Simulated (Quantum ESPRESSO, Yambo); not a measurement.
P (puckered monolayer), treated twice.

The cell holds 4 atoms: 4 P. Its edges and angles: a = 4.626 Å, b = 3.304 Å, c = 14.000 Å, α = 90.0°, β = 90.0°, γ = 90.0°. Vacuum lies along c.

```
P
1.0
     4.62620    0.00000    0.00000
     0.00000    3.30436    0.00000
     0.00000    0.00000   14.00000
P
4
Direct
  0.08873 0.00000 0.57527
  0.41127 0.50000 0.57527
  0.58873 0.50000 0.42473
  0.91127 0.00000 0.42473
```

The structure was relaxed with PBE. The runs that relaxed it are not among those shown.

The first (Yambo, G0W0 on PBE, norm-conserving files, 4×6×1 mesh, 142 bands, screening to 129.3 eV, Godby-Needs plasmon pole) moved the gap on the mesh from 0.91 eV to 2.01 eV.

**Question.** What gap does the second give (Yambo, G0W0 on PBE, norm-conserving files, 4×6×1 mesh, 294 bands, screening to 163.3 eV, Godby-Needs plasmon pole)?

2.03 eV, that is +0.02 eV from the first. More bands and a higher cutoff deepen the correlation part, unequally for the two edges.

In the G0W0 run levels were corrected at 1 k point alone, so a gap called «on the mesh» is the least over those, and an edge elsewhere would be missed.

Wall times in the study that this comes from, which may hold more runs than are used here (PBE, P, 4 atoms, cutoff 36 Ry), all on 4 MPI ranks of Arm Neoverse V1, shared host:

| program | run | k-mesh | bands | wall time |
| --- | --- | --- | --- | --- |
| Quantum ESPRESSO's pw.x | SCF | 8×10×1 | – | 14 s |
| Quantum ESPRESSO's pw.x | states at fixed density | 4×6×1 | 294 | 65 s |

Each time is that of one step. Some steps read the files of earlier runs, which need not all be listed here.

[Paths, hosts, dates, memory and timing lines, banners, echoed tables and standing remarks are left out of the program output.]

[Logs are printed without paths, hosts, clocks, repeated set-up lines and the standing remarks that a program may print on its own settings, such as how far it seeks lower states.]

[Runs of the session that timed out or met a known fault of the program may be left out.]

[Hosts, paths, dates, database ids (printed as entryN), source tags and the programs' standing remarks are cut or masked in the printed files.]

[This study's Quantum ESPRESSO runs used version 7.5.]
